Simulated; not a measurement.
# OCH3 on Zr(0001), hcp start, 2x2 cell: work function, bands and core levels, part 2 of 5

Aim: how the adsorbate changes the work function, the valence spectrum and the core levels in OCH3 on Zr(0001), hcp start, 2x2 cell.

DFT, PBE, plane-wave PAW, default files, scalar-relativistic.

So far, work function, upper face (eV): step 2 (the clean face) 4.16.

## (3) Relaxation

System of this step: Zr16H3CO. The cell holds 21 atoms: 3 H, 1 C, 1 O and 16 Zr. Cell: a = 6.460 Å, b = 6.460 Å, c = 25.705 Å, α = 90.0°, β = 90.0°, γ = 60.0°. It derives from Zr. How the cell was made: adsorbate; added: OCH3; site: hcp; coverage 0.25 monolayer; cell: 2x2; on one face. Regions: ad, 5 atoms (3 H, 1 C and 1 O); L1, 4 atoms (4 Zr); L2, 4 atoms (4 Zr); L3, 4 atoms (4 Zr); rest, 4 atoms (4 Zr). Vacuum lies along c.

Levels and vacuum steps follow bond lengths, so the atoms are relaxed first. 8 atoms are held to stand for the bulk. A dipole correction cancels the field between unlike faces.

Input file input.yaml:

```yaml
crystal:
  lattice:
    - [6.46, 0.0, 0.0]
    - [3.23, 5.5945241084, 0.0]
    - [0.0, 0.0, 25.705]
  atoms:
    - { symbol: H, position: [0.492880437, 0.333333333, 0.708227971] }
    - { symbol: H, position: [0.175184489, 0.492417463, 0.708227971] }
    - { symbol: H, position: [0.336205171, 0.174249203, 0.708227971] }
    - { symbol: C, position: [0.334219195, 0.333333333, 0.693444855] }
    - { symbol: O, position: [0.335850916, 0.333333333, 0.638202684] }
    - { symbol: Zr, position: [0.0, 0.0, 0.593464307] }
    - { symbol: Zr, position: [0.5, 0.0, 0.593464307] }
    - { symbol: Zr, position: [0.0, 0.5, 0.593464307] }
    - { symbol: Zr, position: [0.5, 0.5, 0.593464307] }
    - { symbol: Zr, position: [0.833333333, 0.333333333, 0.492900214] }
    - { symbol: Zr, position: [0.333333333, 0.333333333, 0.492900214] }
    - { symbol: Zr, position: [0.833333333, 0.833333333, 0.492900214] }
    - { symbol: Zr, position: [0.333333333, 0.833333333, 0.492900214] }
    - { symbol: Zr, position: [0.0, 0.0, 0.392336121] }
    - { symbol: Zr, position: [0.5, 0.0, 0.392336121] }
    - { symbol: Zr, position: [0.0, 0.5, 0.392336121] }
    - { symbol: Zr, position: [0.5, 0.5, 0.392336121] }
    - { symbol: Zr, position: [0.833333333, 0.333333333, 0.291772029] }
    - { symbol: Zr, position: [0.333333333, 0.333333333, 0.291772029] }
    - { symbol: Zr, position: [0.833333333, 0.833333333, 0.291772029] }
    - { symbol: Zr, position: [0.333333333, 0.833333333, 0.291772029] }
kpoints:
  mp_grid: { grid: [6, 6, 1] }
scf:
  occupations: { method: fermi_dirac, width: 0.05 }
  n_extra_bands: 16
hamiltonian:
  xc: pbe
  pseudopotentials: { kind: paw }
output:
  forces: true
  write_potential: true
  volumetric_format: []
efield:
  axis: 3
  dipole_correction: true
relax:
  f_tol: 0.03
  max_steps: 45
  constraints: [{ sites: [13, 14, 15, 16, 17, 18, 19, 20] }]
```

On the command line:

```bash
$ dft run input.yaml --threads 8 --pin off --max-ram 20480MiB --backend cpu --events-out ev --progress --plain --runs-dir out
```

Numbers of over 12 decimals in the logs are rounded to 6 here.

Output:

```text
[...]
Crystal: 21 atoms, lattice volume = 928.995 Å³
Basis set: ecut = 420 eV, 18133 PW (Γ), exchange–correlation on 90×90×360 points (8 copies of the dense FFT grid, shifted against one another)
Bands: 119, of which v1, the nominal top of the filled ones, is band 103 counted from 1 (102 counted from 0)
Symmetry: 1 space group operations
[...]
k-points: 20 of 36 (time reversal used)
[...]
SCF iter   1: F=—  HF=-67802.126266 eV  |F-HF|=—  |Δ(HF+E_count)|=         —  Δρ=6.54e-3  dr2=1.53e1  ethr=1.77e-3  p=0.292 e·Å  D=5.70e-2 V/Å  ΔV_dip=-1.46 eV  dr2_dipole=9.77e0  V_vac-E_F(+/−)=2.76/4.23 eV  ⟨swp⟩=8.1  Hψ=10343  notcnv=0
[...]
SCF iter   7: F=-67801.940670 eV  HF=-67801.940673 eV  |F-HF|=3.00e-6  |Δ(HF+E_count)|=   1.30e-6  Δρ=1.07e-5  dr2=3.65e-6  ethr=1.10e-8  p=0.228 e·Å  D=4.45e-2 V/Å  ΔV_dip=-1.14 eV  dr2_dipole=9.64e-7  V_vac-E_F(+/−)=3.04/4.19 eV  ⟨swp⟩=13.8  Hψ=23898  notcnv=0
[...]
SCF 1 converged in 7 iterations: F = -67801.940670 eV  dr2 = 3.65e-6
[...]
relax step   1: F+E_penalty+E_count = -67801.94066977 eV  Δ(F+E_penalty+E_count) = +0.000e0 eV  max|allowed force component| = 1.072e0 eV/Å  Δτ_max = 0.0000 Å  (7 SCF iters, dr2 threshold 2.25e-5 eV, accepted)
[...]
SCF iter   6: F=-67802.225204 eV  HF=-67802.225208 eV  |F-HF|=4.56e-6  |Δ(HF+E_count)|=   1.51e-5  Δρ=2.87e-5  dr2=1.64e-5  ethr=3.50e-8  p=0.236 e·Å  D=4.59e-2 V/Å  ΔV_dip=-1.18 eV  dr2_dipole=3.16e-7  V_vac-E_F(+/−)=3.02/4.20 eV  ⟨swp⟩=12.7  Hψ=23823  notcnv=0
[...]
SCF 2 converged in 6 iterations: F = -67802.225204 eV  dr2 = 1.64e-5
[...]
relax step   2: F+E_penalty+E_count = -67802.22520374 eV  Δ(F+E_penalty+E_count) = -2.845e-1 eV  max|allowed force component| = 3.883e-1 eV/Å  Δτ_max = 0.1948 Å  (6 SCF iters, dr2 threshold 7.18e-5 eV, accepted)
[...]
SCF iter   7: F=-67802.306190 eV  HF=-67802.306190 eV  |F-HF|=2.47e-7  |Δ(HF+E_count)|=   2.63e-6  Δρ=9.55e-6  dr2=2.26e-6  ethr=4.60e-9  p=0.247 e·Å  D=4.80e-2 V/Å  ΔV_dip=-1.23 eV  dr2_dipole=9.43e-8  V_vac-E_F(+/−)=2.97/4.20 eV  ⟨swp⟩=13.0  Hψ=20961  notcnv=0
[...]
SCF 3 converged in 7 iterations: F = -67802.306190 eV  dr2 = 2.26e-6
relax step   3: F+E_penalty+E_count = -67802.30618994 eV  Δ(F+E_penalty+E_count) = -8.099e-2 eV  max|allowed force component| = 2.336e-1 eV/Å  Δτ_max = 0.1941 Å  (7 SCF iters, dr2 threshold 9.42e-6 eV, accepted)
[...]
relax step   4: F+E_penalty+E_count = -67802.30832987 eV  Δ(F+E_penalty+E_count) = -2.140e-3 eV  max|allowed force component| = 1.918e-1 eV/Å  Δτ_max = 0.0780 Å  (6 SCF iters, dr2 threshold 7.17e-6 eV, accepted)
[...]
relax step   5: F+E_penalty+E_count = -67802.31649721 eV  Δ(F+E_penalty+E_count) = -8.167e-3 eV  max|allowed force component| = 1.017e-2 eV/Å  Δτ_max = 0.0345 Å  (5 SCF iters, dr2 threshold 1.33e-5 eV, accepted)
[...]
SCF iter   4: F=-67802.316504 eV  HF=-67802.316505 eV  |F-HF|=4.42e-8  |Δ(HF+E_count)|=   7.05e-8  Δρ=1.84e-6  dr2=8.26e-8  ethr=4.88e-11  p=0.249 e·Å  D=4.84e-2 V/Å  ΔV_dip=-1.25 eV  dr2_dipole=8.81e-9  V_vac-E_F(+/−)=2.96/4.21 eV  ⟨swp⟩=9.0  Hψ=18493  notcnv=0
[...]
SCF 6 converged in 4 iterations: F = -67802.316504 eV  dr2 = 8.26e-8
relax step   6: F+E_penalty+E_count = -67802.31650449 eV  Δ(F+E_penalty+E_count) = -7.281e-6 eV  max|allowed force component| = 9.445e-3 eV/Å  Δτ_max = 0.0000 Å  (4 SCF iters, accepted)
NSCF: frozen V_eff on 20 k-points
[...]
SCF converged after 4 iterations
Free energy (F): -67802.316504 eV
[...]
Internal energy: -67802.089323 eV  (E = F + TS)
E sigma→0 (E₀):  -67802.202914 eV
Entropy (-TS):   -0.227182 eV (-10.818 meV/atom)
Fermi energy:    3.858692 eV
Dipole field:    D = 0.048380 V/Å  (p = 0.248379 e·Å, saw-weighted, corrected)
Work function:   Φ+ = 2.9627 eV   Φ− = 4.2060 eV
[...]
--- Forces (eV/Å), atoms counted from 1 ---
  atom   1  H      0.00590963    -0.00011143    -0.00475329
  atom   2  H     -0.00306130     0.00499762    -0.00392183
  atom   3  H     -0.00494496    -0.00646034    -0.00378872
  atom   4  C      0.00166028     0.00189391     0.00474969
  atom   5  O     -0.00696070    -0.00037693     0.00064478
  atom   6  Zr    -0.00160563     0.00018962    -0.00944494
  atom   7  Zr     0.00269205    -0.00682473     0.00343178
  atom   8  Zr    -0.00377413     0.00269165     0.00491763
  atom   9  Zr     0.00852554     0.00396544     0.00158081
  atom  10  Zr    -0.00014055     0.00100518     0.00116288
  atom  11  Zr     0.00015519    -0.00004612     0.00204363
  atom  12  Zr    -0.00058230    -0.00097922     0.00145904
  atom  13  Zr     0.00105685     0.00007799     0.00104628
  atom  14  Zr    -0.00090870     0.00000959    -0.76002478
  atom  15  Zr     0.00158389     0.01630467    -0.48304950
  atom  16  Zr     0.01340486    -0.00711356    -0.48046416
  atom  17  Zr    -0.01429358    -0.00921988    -0.48487179
  atom  18  Zr     0.00008818    -0.04171632     0.55269240
  atom  19  Zr     0.00089041    -0.00006968     0.55140028
  atom  20  Zr     0.03627030     0.02093184     0.55315645
  atom  21  Zr    -0.03595989     0.02085136     0.55212665
  max |Σ_I F_I| component: 9.33e-5 eV/Å
--- Band table (eV; the first three rows and the last of 20) ---
  k-point 0: bands = [... 99 lower, 3.9760, 4.1931, 4.3807, 4.4520, 4.4976, 4.4977, 4.6308, 4.6316, ... 12 higher]
  k-point 1: bands = [... 99 lower, 3.9614, 4.1016, 4.1691, 4.2113, 4.3627, 4.3671, 4.4377, 4.5503, ... 12 higher]
  k-point 2: bands = [... 99 lower, 3.7435, 3.8109, 3.9049, 3.9106, 3.9373, 4.0256, 4.0970, 4.1808, ... 12 higher]
  k-point 19: bands = [... 99 lower, 3.5002, 3.5534, 3.5574, 3.6526, 3.7244, 3.8296, 3.9011, 3.9860, ... 12 higher]
--- Relaxed structure (6 steps of the walk, 6 accepted, 0 SCFs on fresh bases) ---
  F+E_penalty+E_count = -67802.31650449 eV   max|allowed force component| = 9.445e-3 eV/Å
  atoms:
    - { symbol: H, position: [0.494079, 0.334119, 0.717129] }
    - { symbol: H, position: [0.173171, 0.493289, 0.717146] }
    - { symbol: H, position: [0.334937, 0.172370, 0.717133] }
    - { symbol: C, position: [0.334035, 0.333270, 0.702790] }
    - { symbol: O, position: [0.333947, 0.333333, 0.646620] }
    - { symbol: Zr, position: [0.000432995, -2.0307582554064098e-5, 0.583753] }
    - { symbol: Zr, position: [0.498931, 0.00226375, 0.595467] }
    - { symbol: Zr, position: [0.00239684, 0.498670, 0.595482] }
    - { symbol: Zr, position: [0.498779, 0.499130, 0.595462] }
    - { symbol: Zr, position: [0.828200, 0.344030, 0.495009] }
    - { symbol: Zr, position: [0.333537, 0.333345, 0.499710] }
    - { symbol: Zr, position: [0.828250, 0.827978, 0.495034] }
    - { symbol: Zr, position: [0.344320, 0.827977, 0.494974] }
    - { symbol: Zr, position: [0.0, 0.0, 0.392336121] }
    - { symbol: Zr, position: [0.5, 0.0, 0.392336121] }
    - { symbol: Zr, position: [0.0, 0.5, 0.392336121] }
    - { symbol: Zr, position: [0.5, 0.5, 0.392336121] }
    - { symbol: Zr, position: [0.833333, 0.333333333, 0.291772029] }
    - { symbol: Zr, position: [0.333333, 0.333333333, 0.291772029] }
    - { symbol: Zr, position: [0.833333, 0.833333333, 0.291772029] }
    - { symbol: Zr, position: [0.333333, 0.833333333, 0.291772029] }
```

Run time: 51 s. Hardware: 8 threads of AMD EPYC 9R45, shared host; peak memory 4.7 GiB.

This run has no spin polarisation although its electron count is odd.

The steps of the relaxation:

```csv
step,energy less that of the first step (eV),largest force component (eV/Å)
1,0.0000,1.0715
2,-0.2845,0.3883
3,-0.3655,0.2336
4,-0.3677,0.1918
5,-0.3758,0.0102
6,-0.3758,0.0094
```

The atoms that moved most (Å):

```csv
atom,dx,dy,dz,length
Zr6,0.003,0.000,-0.250,0.250
C4,-0.001,0.000,0.240,0.240
H3,-0.014,-0.011,0.229,0.230
H2,-0.010,0.005,0.229,0.230
H1,0.010,0.004,0.229,0.229
O5,-0.012,0.000,0.216,0.217
Zr11,0.001,0.000,0.175,0.175
Zr13,0.054,-0.030,0.053,0.081
```

Final coordinates:

```cif
data_structure
_symmetry_space_group_name_H-M 'P 1'
_symmetry_Int_Tables_number 1
_cell_length_a 6.4600
_cell_length_b 6.4600
_cell_length_c 25.7050
_cell_angle_alpha 90.000
_cell_angle_beta 90.000
_cell_angle_gamma 60.000
_cell_volume 928.99
loop_
_atom_site_label
_atom_site_type_symbol
_atom_site_fract_x
_atom_site_fract_y
_atom_site_fract_z
_atom_site_occupancy
H1 H 0.49408 0.33412 0.71713 1
H2 H 0.17317 0.49329 0.71715 1
H3 H 0.33494 0.17237 0.71713 1
C4 C 0.33403 0.33327 0.70279 1
O5 O 0.33395 0.33333 0.64662 1
Zr6 Zr 0.00043 0.99998 0.58375 1
Zr7 Zr 0.49893 0.00226 0.59547 1
Zr8 Zr 0.00240 0.49867 0.59548 1
Zr9 Zr 0.49878 0.49913 0.59546 1
Zr10 Zr 0.82820 0.34403 0.49501 1
Zr11 Zr 0.33354 0.33335 0.49971 1
Zr12 Zr 0.82825 0.82798 0.49503 1
Zr13 Zr 0.34432 0.82798 0.49497 1
Zr14 Zr 0.00000 0.00000 0.39234 1
Zr15 Zr 0.50000 0.00000 0.39234 1
Zr16 Zr 0.00000 0.50000 0.39234 1
Zr17 Zr 0.50000 0.50000 0.39234 1
Zr18 Zr 0.83333 0.33333 0.29177 1
Zr19 Zr 0.33333 0.33333 0.29177 1
Zr20 Zr 0.83333 0.83333 0.29177 1
Zr21 Zr 0.33333 0.83333 0.29177 1
```

This step gave:

- free energy: -67802.3165 eV
- energy at zero smearing: -67802.2029 eV
- smearing term TS: 0.2272 eV
- Fermi energy: 3.859 eV
- symmetry operations: 1
- work function, upper face: 2.962 eV
- work function, lower face: 4.207 eV

The relaxation ends 18 meV an atom lower, with a largest force component of 0.0094 eV/Å on the free atoms. For the work function, upper face, step 2 gave 4.16 eV; this run, with 21 atoms, gives 2.96 eV (-29 %).

(Part 2 of 5 ends here.)

[Logs are printed without paths, hosts, clocks, repeated set-up lines and the standing remarks that a program may print on its own settings, such as how far it seeks lower states.]

[Hosts, paths, dates, database ids (printed as entryN), source tags and the programs' standing remarks are cut or masked in the printed files.]

[Maps of the electrostatic potential energy from the program leave out the sawtooth potential of an applied field or a dipole correction, so their vacuum need not be flat; work functions include it.]
